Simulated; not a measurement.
```json
{"subject": "Simulated STM of W(100)-(3x1)-Li, hollow site", "lattice_ang": [[9.48, 0.0, 0.0], [0.0, 3.16, 0.0], [0.0, 0.0, 25.2574]], "atoms": [["W", 0.0, 0.0, 0.3365], ["W", 0.3333, 0.0, 0.3365], ["W", 0.6667, 0.0, 0.3365], ["W", 0.1667, 0.5, 0.3991], ["W", 0.5, 0.5, 0.3991], ["W", 0.8333, 0.5, 0.3991], ["W", 0.0012, 0.0, 0.4621], ["W", 0.3321, 0.0, 0.4621], ["W", 0.6667, 0.0, 0.4613], ["W", 0.1667, 0.5, 0.5281], ["W", 0.5009, 0.5, 0.5255], ["W", 0.8324, 0.5, 0.5255], ["W", 0.9896, 0.0, 0.5843], ["W", 0.3437, 0.0, 0.5843], ["W", 0.6667, 0.0, 0.5836], ["Li", 0.1667, 0.5, 0.6515]], "method": "plane-wave DFT, PBE, built-in PAW; Tersoff-Hamann images (and 1 further level or step)", "program": "unnamed code", "settings_of_one_run": "cutoff 420 eV, 8×20×1 k-mesh, Fermi-Dirac occupations, smearing width 0.05 eV, surface W(100)-(3x1)-Li, hollow site, biases (-0.05, -0.4, -1.2, 0.05, 0.4, 1.2) V, heights (3.5) Å, PAW set soft 2", "cost": "4 runs, 18 min in all on 4 threads of Intel Xeon Platinum 8488C (Sapphire Rapids), shared host (the runs of this entry)", "notes": "The program’s warnings: xc potential rough in thin density. Windows of 0.1 eV or less hold few states of the mesh, so their images are sensitive to sampling. The in-plane cell was held at the value typed in, not relaxed. Spin-orbit coupling is left out, which matters for the bands of elements this heavy.", "results": {"work_function": "3.65 eV", "filled_states_sample_bias_minus_0p05_v_setpoint_the_mean_density_at_3p5_a": "corrugation 0.66 Å, highest 1.6 Å off the nearest upper atom (Li)", "filled_states_sample_bias_minus_0p4_v_setpoint_the_mean_density_at_3p5_a": "corrugation 0.90 Å, highest 1.6 Å off the nearest upper atom (Li)", "filled_states_sample_bias_minus_1p2_v_setpoint_the_mean_density_at_3p5_a": "corrugation 0.92 Å, highest 1.6 Å off the nearest upper atom (Li)", "empty_states_sample_bias_plus_0p05_v_setpoint_the_mean_density_at_3p5_a": "corrugation 0.85 Å, highest 1.6 Å off the nearest upper atom (Li)", "empty_states_sample_bias_plus_0p4_v_setpoint_the_mean_density_at_3p5_a": "corrugation 0.78 Å, highest 1.6 Å off the nearest upper atom (Li)", "empty_states_sample_bias_plus_1p2_v_setpoint_the_mean_density_at_3p5_a": "corrugation 1.2 Å, highest 1.6 Å off the nearest upper atom (Li)"}}
```

[Logs are printed without paths, hosts, clocks, repeated set-up lines and the standing remarks that a program may print on its own settings, such as how far it seeks lower states.]

[Hosts, paths, dates, database ids (printed as entryN), source tags and the programs' standing remarks are cut or masked in the printed files.]
